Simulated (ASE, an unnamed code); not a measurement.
**antifluorite-type Na2S, size series (2256 atoms): close-ups with forces and charges**

The cell holds 2256 atoms: 752 S and 1504 Na. Cell: a = 13.080 Å, b = 13.080 Å, c = 307.380 Å, α = 90.0°, β = 90.0°, γ = 90.0°. It derives from Na2S (antifluorite-type), repeated 2×2×47. Antifluorite-type Na2S (a = 6.54 Å), 2 x 2 x 47 conventional cells; every coordinate displaced by a Gaussian of 0.03 Å.

Computed with the unnamed code: Kohn-Sham DFT, LDA, PAW (set soft_2), localised support functions (medium); Γ point, fermi-dirac smearing of 0.025 eV. Geometry: the geometry as built.

The whole cell was solved; only parts of it are printed.

A closer look about S565, which bears the longest force: 34 atoms, nearest first, numbered in the order of the input, with positions taken from that point.

| atom | x | y | z | distance (Å) | bonds | Fx | Fy | Fz (eV/Å) |
| --- | --- | --- | --- | --- | --- | --- | --- | --- |
| S565 | 0.00 | 0.00 | 0.00 | 0.00 | 8 | -0.451 | 0.040 | -0.270 |
| Na566 | 1.52 | 1.62 | 1.56 | 2.71 | 4 | 0.173 | 0.060 | 0.056 |
| Na9 | 1.51 | -1.63 | 1.56 | 2.72 | 4 | 0.192 | 0.003 | 0.058 |
| Na557 | 1.48 | -1.64 | -1.68 | 2.78 | 4 | 0.236 | 0.051 | -0.021 |
| Na1139 | -1.74 | -1.64 | 1.54 | 2.84 | 4 | 0.106 | 0.040 | 0.082 |
| Na1698 | -1.77 | 1.62 | 1.57 | 2.87 | 4 | 0.141 | 0.074 | -0.002 |
| Na1128 | 1.57 | 1.69 | -1.72 | 2.88 | 4 | 0.037 | -0.109 | 0.001 |
| Na1683 | -1.74 | -1.61 | -1.66 | 2.89 | 4 | 0.098 | -0.060 | -0.110 |
| Na2252 | -1.72 | 1.58 | -1.72 | 2.90 | 4 | 0.024 | 0.116 | 0.106 |
| S571 | 3.21 | -0.04 | 3.17 | 4.52 | 8 | -0.156 | 0.163 | 0.251 |
| S10 | 3.21 | -3.21 | -0.05 | 4.54 | 8 | -0.161 | -0.249 | -0.007 |
| S4 | -0.07 | -3.22 | 3.21 | 4.55 | 8 | -0.108 | -0.152 | 0.022 |
| S568 | -0.06 | 3.28 | 3.18 | 4.57 | 8 | -0.156 | 0.014 | 0.134 |
| S574 | 3.19 | 3.32 | -0.11 | 4.61 | 8 | -0.098 | -0.142 | 0.198 |
| S1699 | -3.34 | 0.01 | 3.22 | 4.64 | 8 | -0.071 | -0.033 | 0.043 |
| S1138 | -3.28 | -3.29 | -0.09 | 4.65 | 8 | -0.233 | 0.100 | 0.158 |
| S1123 | 3.24 | 0.04 | -3.34 | 4.65 | 8 | -0.283 | -0.150 | -0.071 |
| S556 | -0.06 | -3.25 | -3.34 | 4.66 | 8 | -0.135 | 0.000 | 0.034 |
| S1120 | -0.11 | 3.23 | -3.38 | 4.67 | 8 | -0.005 | 0.150 | 0.213 |
| S1702 | -3.41 | 3.25 | -0.04 | 4.71 | 8 | 0.204 | 0.078 | -0.037 |
| S2251 | -3.40 | 0.00 | -3.30 | 4.74 | 8 | 0.212 | 0.007 | 0.013 |
| Na11 | 4.82 | -1.62 | 1.60 | 5.33 | 4 | -0.060 | -0.022 | -0.126 |
| Na570 | 4.83 | 1.62 | 1.60 | 5.34 | 4 | -0.058 | 0.021 | -0.126 |
| Na2 | 1.54 | -4.87 | 1.56 | 5.34 | 4 | 0.146 | -0.028 | 0.051 |
| Na573 | 1.55 | 4.88 | 1.55 | 5.34 | 4 | 0.091 | 0.089 | 0.039 |
| Na1124 | 4.79 | 1.62 | -1.72 | 5.35 | 4 | 0.084 | 0.018 | 0.075 |
| Na555 | 4.81 | -1.67 | -1.68 | 5.36 | 4 | 0.005 | 0.112 | -0.067 |
| Na1131 | -1.74 | -1.61 | 4.82 | 5.37 | 4 | 0.049 | -0.035 | 0.005 |
| Na576 | 1.57 | 1.67 | 4.86 | 5.37 | 4 | 0.022 | -0.089 | -0.122 |
| Na5 | 1.56 | -1.69 | 4.87 | 5.39 | 4 | 0.005 | 0.207 | -0.147 |
| Na1134 | -1.71 | -4.87 | 1.55 | 5.39 | 4 | 0.051 | -0.042 | 0.047 |
| Na1121 | 1.51 | 4.89 | -1.72 | 5.40 | 4 | 0.083 | 0.031 | -0.011 |
| Na1694 | -4.95 | 1.55 | 1.56 | 5.42 | 4 | -0.182 | 0.159 | -0.016 |
| Na564 | 1.54 | -4.93 | -1.66 | 5.42 | 4 | 0.172 | 0.102 | -0.100 |

The column of bonds counts only the pairs Na-S within 3.33 Å; other neighbours, such as metal atoms beside each other in a compound, aren't counted, and periodic images can show an atom twice.

A closer look about Na1662, picked at random: 34 atoms, nearest first, numbered in the order of the input, with positions taken from that point.

| atom | x | y | z | distance (Å) | bonds | Fx | Fy | Fz (eV/Å) |
| --- | --- | --- | --- | --- | --- | --- | --- | --- |
| Na1662 | 0.00 | 0.00 | 0.00 | 0.00 | 4 | -0.057 | -0.034 | 0.005 |
| S1666 | -1.68 | 1.53 | -1.63 | 2.79 | 8 | -0.050 | 0.298 | 0.071 |
| S532 | 1.58 | 1.65 | 1.61 | 2.80 | 8 | 0.033 | -0.060 | 0.167 |
| S529 | 1.60 | -1.63 | -1.61 | 2.80 | 8 | -0.041 | -0.120 | 0.038 |
| S1663 | -1.68 | -1.64 | 1.64 | 2.86 | 8 | -0.052 | -0.006 | 0.076 |
| Na1652 | -0.07 | -0.06 | -3.27 | 3.27 | 4 | 0.123 | 0.112 | 0.048 |
| Na1667 | -0.05 | 3.28 | 0.00 | 3.28 | 4 | 0.046 | -0.067 | -0.063 |
| Na1664 | -0.09 | -0.01 | 3.28 | 3.28 | 4 | 0.103 | 0.048 | -0.014 |
| Na530 | 3.28 | -0.01 | 0.03 | 3.28 | 4 | -0.085 | 0.001 | 0.015 |
| Na2231 | -0.07 | -3.29 | 0.03 | 3.29 | 4 | 0.088 | 0.092 | -0.062 |
| Na1658 | -3.38 | -0.02 | -0.02 | 3.38 | 4 | 0.108 | -0.026 | 0.044 |
| Na528 | 3.21 | -0.06 | -3.22 | 4.55 | 4 | 0.012 | 0.152 | -0.018 |
| Na1101 | 3.26 | -3.24 | 0.02 | 4.60 | 4 | -0.047 | 0.008 | 0.037 |
| Na1647 | -0.02 | 3.28 | -3.24 | 4.61 | 4 | 0.005 | -0.102 | -0.047 |
| Na2211 | -0.02 | -3.27 | -3.24 | 4.61 | 4 | 0.020 | -0.023 | -0.017 |
| Na537 | 3.26 | 3.25 | 0.06 | 4.61 | 4 | -0.019 | 0.030 | -0.110 |
| Na540 | 3.22 | -0.01 | 3.31 | 4.62 | 4 | 0.026 | -0.029 | -0.068 |
| Na1659 | -0.04 | 3.28 | 3.26 | 4.63 | 4 | 0.044 | -0.045 | 0.040 |
| Na2229 | -3.29 | -3.28 | -0.01 | 4.65 | 4 | -0.065 | 0.034 | 0.005 |
| Na1665 | -3.36 | 3.22 | 0.05 | 4.66 | 4 | 0.128 | 0.054 | -0.051 |
| Na1668 | -3.27 | 0.02 | 3.32 | 4.66 | 4 | -0.123 | -0.008 | -0.051 |
| Na2223 | -0.10 | -3.30 | 3.30 | 4.67 | 4 | 0.170 | 0.109 | -0.037 |
| Na1656 | -3.30 | 0.00 | -3.32 | 4.68 | 4 | -0.065 | -0.034 | 0.149 |
| S1096 | 1.60 | -4.84 | 1.62 | 5.35 | 8 | -0.042 | -0.227 | 0.145 |
| S538 | 4.87 | 1.62 | -1.59 | 5.37 | 8 | 0.099 | 0.032 | -0.050 |
| S520 | 1.61 | 1.62 | -4.87 | 5.38 | 8 | -0.012 | -0.056 | -0.056 |
| S1651 | -1.70 | -1.62 | -4.86 | 5.39 | 8 | 0.104 | -0.188 | -0.202 |
| S535 | 4.88 | -1.64 | 1.68 | 5.41 | 8 | 0.019 | 0.010 | -0.055 |
| S2227 | -1.67 | 4.88 | 1.64 | 5.42 | 8 | 0.019 | 0.106 | -0.017 |
| S1093 | 1.68 | 4.88 | -1.66 | 5.43 | 8 | -0.296 | 0.105 | 0.245 |
| S541 | 1.61 | -1.60 | 4.93 | 5.43 | 8 | -0.141 | -0.144 | -0.002 |
| S2230 | -1.66 | -4.91 | -1.64 | 5.44 | 8 | -0.051 | -0.042 | 0.069 |
| S1660 | -4.94 | 1.65 | 1.67 | 5.47 | 8 | 0.063 | -0.042 | -0.030 |
| S1678 | -1.71 | 1.67 | 4.96 | 5.51 | 8 | 0.143 | -0.096 | -0.084 |

The column of bonds counts only the pairs Na-S within 3.33 Å; other neighbours, such as metal atoms beside each other in a compound, aren't counted, and periodic images can show an atom twice.

Length of the force by element:

| element | coordination | atoms | mean length of the force (eV/Å) | spread | least | most |
| --- | --- | --- | --- | --- | --- | --- |
| Na | all | 1504 | 0.124 | 0.0538 | 0.0106 | 0.393 |
| S | all | 752 | 0.196 | 0.0884 | 0.0161 | 0.527 |

Only the Γ point is sampled, in a cell whose shortest periodic width is 13 Å.

Cost of the run (unnamed code, SCF, LDA, medium-accuracy support functions, Na2S, 2256 atoms, k-mesh 1×1×1, cutoff 420 eV): 53 s of wall time on 1 × NVIDIA GB200 with 32 threads of Arm Neoverse V2, shared host.

[Hosts, paths, dates, database ids (printed as entryN), source tags and the programs' standing remarks are cut or masked in the printed files.]
